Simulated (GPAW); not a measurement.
# Ballistic transport through a Ru chain with one Na atom in line, from relaxation to T(E), part 2 of 2

Aim: the conductance of a Ru chain with one Na atom in line after relaxation, and whether geometry, basis or functional moves it most.

GPAW 26.7.0; GPAW LCAO, PAW setups; relaxation of the junction within the symmetry of its start, lead ends held (the session's first sound run).

So far, transmission at the Fermi level (one spin): step 3 (GPAW, dzp, PBE, GPAW) 0.668; step 4 (basis szp(dzp), PBE, GPAW) 0.655; step 5 (basis sz(dzp), PBE, GPAW) 0.660; step 6 (RPBE) 0.659; step 7 (without the relaxation: geometry = "as built", PBE, GPAW) 0.717.

**9. Comparison (continued)**

Ladder, by row:

```tsv
step	code	T at the Fermi level (sum over the listed spins)	conductance (G0)	r.m.s. T(E) from the first	wall time (s)	peak memory (GiB)	threads
dzp	GPAW	0.668	0.6669	0	255.2	1.53	1
szp	GPAW	0.6554	0.6539	0.1182	143.2	1.45	1
sz	GPAW	0.6597	0.6581	0.1031	113.6	1.38	1
dzp-RPBE	GPAW	0.6585	0.6574	0.09294	265.2	1.53	1
asbuilt	GPAW	0.7172	0.7163	0.08094	256.2	1.54	1
```

The transmission, zone mean, sum over the listed spins by energy, zero at the Fermi level:

```tsv
energy (eV)	dzp	szp	sz	dzp-RPBE	asbuilt
-2.000	0.00506	0.00402	0.00489	0.00481	0.0184
-1.800	0.00607	0.00478	0.00586	0.00576	0.0243
-1.600	0.00731	0.00580	0.00717	0.00693	0.0336
-1.400	0.00910	0.00758	0.00974	0.00861	0.0554
-1.275	0.950	0.0114	0.0290	0.0630	0.173
-1.225	0.574	0.0413	7.7e-4	0.932	0.457
-1.200	0.498	0.00251	0.890	0.596	0.462
-1.175	0.450	0.971	0.617	0.511	0.455
-1.000	0.382	0.393	0.401	0.380	0.437
-0.800	0.394	0.401	0.388	0.391	0.489
-0.600	0.415	0.417	0.414	0.408	0.520
-0.400	0.499	0.478	0.480	0.486	0.593
-0.200	0.604	0.578	0.580	0.593	0.674
0.000	0.668	0.655	0.660	0.659	0.717
0.200	0.694	0.687	0.690	0.686	0.725
0.400	0.715	0.708	0.701	0.707	0.732
0.600	0.736	0.734	0.717	0.731	0.744
0.800	0.757	0.759	0.741	0.752	0.760
1.000	0.780	0.783	0.772	0.775	0.782
1.200	0.808	0.806	0.800	0.804	0.809
1.400	0.839	0.824	0.821	0.835	0.839
1.600	0.869	0.838	0.865	0.866	0.869
1.800	0.920	0.878	0.896	0.916	0.904
2.000	0.907	0.851	0.885	0.901	0.908
```

**10. Basis szp(dzp), potential alignment off, grid spacing 0.3**

A smaller basis is cheaper in every inversion. Without the shift, lead and junction are matched by their Fermi levels alone. The real-space grid carries density and potential; a coarse one breaks translation symmetry along the lead and scatters electrons that should pass.

This step: GPAW LCAO, PAW setups; Landauer transmission from Green's functions with principal layers (ASE), zero bias (GPAW 26.7.0).

File run.py:

```python
import json
import numpy as np
from ase import Atoms
from ase.transport.calculators import TransportCalculator
from gpaw import GPAW, FermiDirac
from gpaw.lcao.tools import get_lcao_hamiltonian
from scipy.linalg import eigh

# The junction with lead layers at both ends, along the third cell vector
device = Atoms(
    ['Ru', 'Ru', 'Ru', 'Ru', 'Ru', 'Ru', 'Ru', 'Ru', 'Na', 'Ru', 'Ru', 'Ru', 'Ru', 'Ru', 'Ru', 'Ru', 'Ru'],
    positions=[
        [4.50000, 4.50000, 1.12500],
        [4.50000, 4.50000, 3.37500],
        [4.50000, 4.50000, 5.62500],
        [4.50000, 4.50000, 7.87500],
        [4.50000, 4.50000, 10.12500],
        [4.50000, 4.50000, 12.37500],
        [4.50000, 4.50000, 14.62500],
        [4.50000, 4.50000, 16.75206],
        [4.50000, 4.50000, 19.53570],
        [4.50000, 4.50000, 22.31934],
        [4.50000, 4.50000, 24.44640],
        [4.50000, 4.50000, 26.69640],
        [4.50000, 4.50000, 28.94640],
        [4.50000, 4.50000, 31.19640],
        [4.50000, 4.50000, 33.44640],
        [4.50000, 4.50000, 35.69640],
        [4.50000, 4.50000, 37.94640]],
    cell=[[9.0, 0.0, 0.0], [0.0, 9.0, 0.0], [0.0, 0.0, 39.0714]],
    pbc=True)

# One principal layer of the lead: the first 5 atoms of the device
lead = Atoms(
    ['Ru', 'Ru', 'Ru', 'Ru', 'Ru'],
    positions=[
        [4.50000, 4.50000, 1.12500],
        [4.50000, 4.50000, 3.37500],
        [4.50000, 4.50000, 5.62500],
        [4.50000, 4.50000, 7.87500],
        [4.50000, 4.50000, 10.12500]],
    cell=[[9.0, 0.0, 0.0], [0.0, 9.0, 0.0], [0.0, 0.0, 11.25]],
    pbc=True)

settings = dict(mode='lcao', basis='szp(dzp)', xc='PBE', h=0.3,
                occupations=FermiDirac(0.1), maxiter=250,
                mixer=dict(beta=0.1, nmaxold=8, weight=100.0),
                convergence=dict(density=0.0001))
energies = np.arange(-2, 2 + 1e-9, 0.025)
eta = 0.0001
n1, n2 = 1, 1
# k and -k transmit alike, so half of the mesh across the current serves
mesh = [(i, j) for i in range(n1) for j in range(n2) if (i, j) <= (-i % n1, -j % n2)]
weights = np.array([1 if (i, j) == (-i % n1, -j % n2) else 2 for i, j in mesh]) / (n1 * n2)

# [... helper functions left out ...]
fermi_lead = ground_state(lead, (1, 1, 10), 'lead.txt')
fermi_device = ground_state(device, (1, 1, 2), 'device.txt')
# [... loop over the mesh left out, but for ...]
        # Lead and device are aligned by their Fermi levels alone
        shift = 0.0
# [...]
kT = 8.617333e-5 * 300
bias = [0.1, 0.2, 0.5, 1.0, 1.5, 2.0]
# [... integrals and printing left out ...]
```

On the command line:

```sh
OMP_NUM_THREADS=1 OPENBLAS_NUM_THREADS=1 python run.py
```

Elapsed: 66 s, on 1 thread of Arm Neoverse V2, shared host; peak memory 0.55 GiB.

The run finished with changed settings (basis = "szp(dzp)", align = false and h = 0.3); it serves as a test.

The two runs compared:

```tsv
quantity	this run	sound run	difference
conductance (G₀)	0.65593	0.66691	-0.0110
largest coupling past the next principal layer (eV)	2.004e-5	2.002e-5	1.5e-8
largest misfit of the first principal layer (eV)	0.099933	0.080904	0.0190
shift that aligns the lead (eV)	0	-0.012950	0.0130
basis functions of the junction	266	481	-215
basis functions of a principal layer	80	145	-65
transmission at the Fermi level (one spin)	0.65734	0.66801	-0.0107
```

**11. What came out**

| Quantity | Value |
| --- | --- |
| conductance | 0.667 G₀ |
| transmission at the Fermi level, mean of the spins | 0.668 |

What this shows: In the dzp basis the junction conducts 0.667 G₀ at 300 K, with T = 0.668 a spin at the Fermi level; the sz basis reaches that conductance within 10 %. Relaxation moved atoms by up to 0.12 Å and took the conductance from 0.716 to 0.667 G₀, as a ratio a larger change than the step from dzp to the minimal basis. At the Fermi level the three most open eigenchannels pass 0.66, 0.0053 and 0.0053. Measured against the first run (dzp), the nearest curve is that of asbuilt (r.m.s. 0.081) and the farthest that of szp (0.12). Over the compared runs wall time goes from 114 s (sz) to 265 s (dzp-RPBE), on a shared host. The leads kept an estimated spacing and the cell its length, so the junction may be under some tension or compression. The geometry comes from the orbital basis, which tends to overbind, and kept the symmetry of the start, so a structure of lower symmetry may lie lower. The run had no spin polarisation, so a magnetic state, which chains and small molecules with open shells often have, wasn't tested. An evenly spaced straight chain is an idealisation: free chains tend to dimerise, zigzag or, where a band edge lies near the Fermi level, turn magnetic. The currents use the zero-bias T(E) throughout, which holds only while the bias is small against the distance to the nearest feature. The thermopower isn't quoted: it samples T(E) farther from the Fermi level than the conductance does, and the energy grid wasn't tested for it.

[Logs are printed without paths, hosts, clocks, repeated set-up lines and the standing remarks that a program may print on its own settings, such as how far it seeks lower states.]

[Hosts, paths, dates, database ids (printed as entryN), source tags and the programs' standing remarks are cut or masked in the printed files.]
